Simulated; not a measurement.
```xyz
4
Lattice="2.192 1.265 6.445 -2.192 1.265 6.445 0.000 -2.531 6.445" Properties=species:S:1:pos:R:3 pbc="T T T" subject="A hypothetical structure for Sr2PH" method="DFT, PBE, plane-wave PAW, files of the set soft_1, scalar-relativistic, no spin, cell and ions relaxed at zero pressure; PAW set soft_1 (and 1 further level or step)" program="unnamed code" settings_of_one_run="cutoff 420 eV, 8×8×8 k-mesh, Fermi-Dirac occupations, smearing width 0.05 eV, PAW set soft 1" cost="2 runs, 18 s in all on 4 threads of Arm Neoverse V2, shared host (the runs of this entry)" space_group_relaxed="R-3m" conventional_cell="a = 4.383, b = 4.383, c = 19.335 Å; α = 90.0°, β = 90.0°, γ = 120.0°" volume_per_atom="26.81 Å³ (guess 21.42)"
Sr    0.000    0.000    4.786
Sr    0.000    0.000   14.549
P     0.000    0.000    9.667
H     0.000    0.000    0.000
```

[Logs are printed without paths, hosts, clocks, repeated set-up lines and the standing remarks that a program may print on its own settings, such as how far it seeks lower states.]

[Hosts, paths, dates, database ids (printed as entryN), source tags and the programs' standing remarks are cut or masked in the printed files.]
